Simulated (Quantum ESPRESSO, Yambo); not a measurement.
Two runs on SnSeS (1T monolayer (Janus)).

The cell holds 3 atoms: 1 Sn, 1 S and 1 Se. Its edges and angles: a = 3.789 Å, b = 3.789 Å, c = 15.000 Å, α = 90.0°, β = 90.0°, γ = 120.0°. Vacuum lies along c.

```xyz
3
Lattice="3.7895 0.0000 0.0000 -1.8947 3.2818 0.0000 0.0000 0.0000 15.0000" Properties=species:S:1:pos:R:3
Sn    0.0000    0.0000    7.5516
S     0.0000    2.1878    9.0121
Se    1.8947    1.0939    5.9363
```

The structure was relaxed with PBE. The runs that relaxed it are not among those shown.

The first (Yambo, G0W0 on PBE, norm-conserving files, 6×6×1 mesh, 194 bands, screening to 142.9 eV, Godby-Needs plasmon pole) moved the gap on the mesh from 0.96 eV to 2.16 eV.

Question: What gap does the second give (Yambo, one-shot Hartree-Fock on PBE, norm-conserving files, 6×6×1 mesh, 194 bands, static)?

6.17 eV, that is +4.01 eV from the first. Without screening, exchange opens the gap far too much.

The many-body steps are scalar-relativistic: spin-orbit coupling is not in them.

Measured cost of this study's runs, whether or not they are used above (SnSeS, 3 atoms, cutoff 104 Ry), all on 4 MPI ranks of Arm Neoverse V1, shared host:

| program | run | level | k-mesh | bands | screening cutoff | frequencies | wall time |
| --- | --- | --- | --- | --- | --- | --- | --- |
| Quantum ESPRESSO's pw.x | SCF | PBE | 9×9×1 | – | – | – | 48 s |
| Quantum ESPRESSO's pw.x | states at fixed density | PBE | 6×6×1 | 387 | – | – | 4.8 min |

Each time is that of one step. Some steps read the files of earlier runs, which need not all be listed here.

[Paths, hosts, dates, memory and timing lines, banners, echoed tables and standing remarks are left out of the program output.]

[Logs are printed without paths, hosts, clocks, repeated set-up lines and the standing remarks that a program may print on its own settings, such as how far it seeks lower states.]

[Runs of the session that timed out or met a known fault of the program may be left out.]

[Hosts, paths, dates, database ids (printed as entryN), source tags and the programs' standing remarks are cut or masked in the printed files.]

[This study's Quantum ESPRESSO runs used version 7.5.]
